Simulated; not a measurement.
Entries from a set of simulations; values are calculated unless marked as measured.

```xyz
26
Lattice="2.751 0.000 0.000 0.000 2.751 0.000 0.000 0.000 65.428" Properties=species:S:1:pos:R:3 subject="Gap series from Pd(100) / 4.75 Å vacuum / Pd(100)" method="plane-wave DFT, PBE, PAW files; density and current solved under bias between two reservoirs (Landauer), atoms on ideal sites; PAW set soft_1" program="unnamed code" settings_of_one_run="cutoff 420 eV, 7×7×1 k-mesh, Fermi-Dirac occupations, smearing width 0.1 eV, left face Pd(100), right face Pd(100), gap 4.75 A, plane to plane, PAW set soft 1" cost="3 runs, 39 min in all on 4 threads of Arm Neoverse V1, shared host (the runs of this entry)" notes="The program’s warnings: xc potential rough in thin density. On every other k-point the current at 4.75 Å differs by up to 2.4 % (at 0.6 V), a sign, though no proof, that the mesh serves." i_v_at_0p6_v_gap_3p25_a="0.4811 G0 per cell" i_v_at_0p6_v_gap_4p75_a="0.09641 G0 per cell" i_v_at_0p6_v_gap_6p5_a="0.003199 G0 per cell" decay_constant_beta_over_all_gaps="1.55 Å⁻¹" decay_constant_beta_between_the_two_widest_gaps="1.95 Å⁻¹" apparent_barrier_2beta_2_8m_from_the_widest_gaps="3.61 eV"
Pd    0.000    0.000    7.000
Pd    1.375    1.375    8.945
Pd    0.000    0.000   10.890
Pd    1.375    1.375   12.835
Pd    0.000    0.000   14.780
Pd    1.375    1.375   16.724
Pd    0.000    0.000   18.669
Pd    1.375    1.375   20.614
Pd    0.000    0.000   22.559
Pd    1.375    1.375   24.504
Pd    0.000    0.000   26.449
Pd    1.375    1.375   28.394
Pd    0.000    0.000   30.339
Pd    0.000    0.000   35.089
Pd    1.375    1.375   37.034
Pd    0.000    0.000   38.979
Pd    1.375    1.375   40.924
Pd    0.000    0.000   42.868
Pd    1.375    1.375   44.813
Pd    0.000    0.000   46.758
Pd    1.375    1.375   48.703
Pd    0.000    0.000   50.648
Pd    1.375    1.375   52.593
Pd    0.000    0.000   54.538
Pd    1.375    1.375   56.483
Pd    0.000    0.000   58.428
```

[Logs are printed without paths, hosts, clocks, repeated set-up lines and the standing remarks that a program may print on its own settings, such as how far it seeks lower states.]

[Hosts, paths, dates, database ids (printed as entryN), source tags and the programs' standing remarks are cut or masked in the printed files.]
